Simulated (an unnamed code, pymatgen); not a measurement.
# What does Mg2CrCd4Ga look like in a diffractometer?

Space group Amm2 (no. 38), a = 4.8357 Å, b = 6.0786 Å, c = 10.4116 Å.

| site | atom | x | y | z |
| --- | --- | --- | --- | --- |
| 4e | Cd | 1/2 | 0.7510 | 0.9121 |
| 4d | Cd | 0 | 0.7501 | 0.0833 |
| 2b | Ga | 1/2 | 1/2 | 0.1761 |
| 2a | Cr | 0 | 1/2 | 0.3279 |
| 2b | Mg | 1/2 | 1/2 | 0.6612 |
| 2a | Mg | 0 | 1/2 | 0.8368 |

The structure is made up (other elements in a known structure type) and was relaxed with DFT (PBEsol) in that symmetry; it need not be stable.

Give the powder pattern for Mo Kα (mean) X-rays, λ = 0.71073 Å, 2θ from 0° to 18° (lines of intensity 0.1 or more; isotropic B of 1.17 Å² (Cd), 1.3 Å² (Ga), 1.29 Å² (Cr) and 1.47 Å² (Mg)).

```csv
2θ (°),d (Å),I,hkl
7.763,5.2494,6.6,011
7.829,5.2058,9.4,002
8.429,4.8357,0.2,100
11.469,3.5566,1.3,111
11.513,3.5430,34.1,102
13.429,3.0393,13.9,020
13.543,3.0139,0.3,013
15.563,2.6247,23.8,022
15.694,2.6029,12.1,004
15.972,2.5578,2.5,113
16.903,2.4178,38.2,200
17.723,2.3068,100.0,122
17.839,2.2920,47.7,104
```

The strongest lines are 122 at 17.72°, 104 at 17.84° and 200 at 16.90°. These are simulated lines (pymatgen; kinematic powder X-ray diffraction, neutral independent atoms without anomalous dispersion, Lorentz-polarisation factor of an unpolarised beam without monochromator).

Intensity goes as |F|² × multiplicity × Lorentz-polarisation factor, with F = Σ f exp(−B s²) × Σ exp 2πi(hx + ky + lz) over the elements, s = sin θ/λ (f in electrons):

| hkl | s (Å⁻¹) | Cd: f·T × phase sum | Ga: f·T × phase sum | Cr: f·T × phase sum | Mg: f·T × phase sum | abs F | m | LP | I |
| --- | --- | --- | --- | --- | --- | --- | --- | --- | --- |
| 122 | 0.217 | 35.93 × (-0.20-7.03i) | 22.90 × (1.20-1.60i) | 16.63 × (-1.12-1.66i) | 7.93 × (-0.04-3.57i) | 345.3 | 8 | 81.3 | 100.0 |
| 002 | 0.096 | 44.52 × (3.80-0.11i) | 28.47 × (-1.20+1.60i) | 21.66 × (-1.12-1.66i) | 10.41 × (-1.80+0.02i) | 92.4 | 2 | 426.2 | 9.4 |
| 104 | 0.218 | 35.82 × (0.39+6.68i) | 22.83 × (0.57+1.92i) | 16.57 × (-0.75+1.85i) | 7.91 × (0.08+3.22i) | 339.6 | 4 | 80.3 | 47.7 |

For 122, |F| is 87 % of what all atoms in phase would give; for 002 it is 19 %.

Wall times of the underlying runs (Mg2CrCd4Ga), all on 4 threads of Arm Neoverse V1, shared host:

| program | run | level | atoms | k-mesh | cutoff | wall time |
| --- | --- | --- | --- | --- | --- | --- |
| pymatgen | X-ray powder pattern | – | – | – | – | 1.8 s |
| unnamed code | cell relaxation | PBEsol, spin-polarised | 8 | 6×5×5 | 420 eV | 3.3 min |

[Logs are printed without paths, hosts, clocks, repeated set-up lines and the standing remarks that a program may print on its own settings, such as how far it seeks lower states.]

[A formula made up here can match a known compound.]
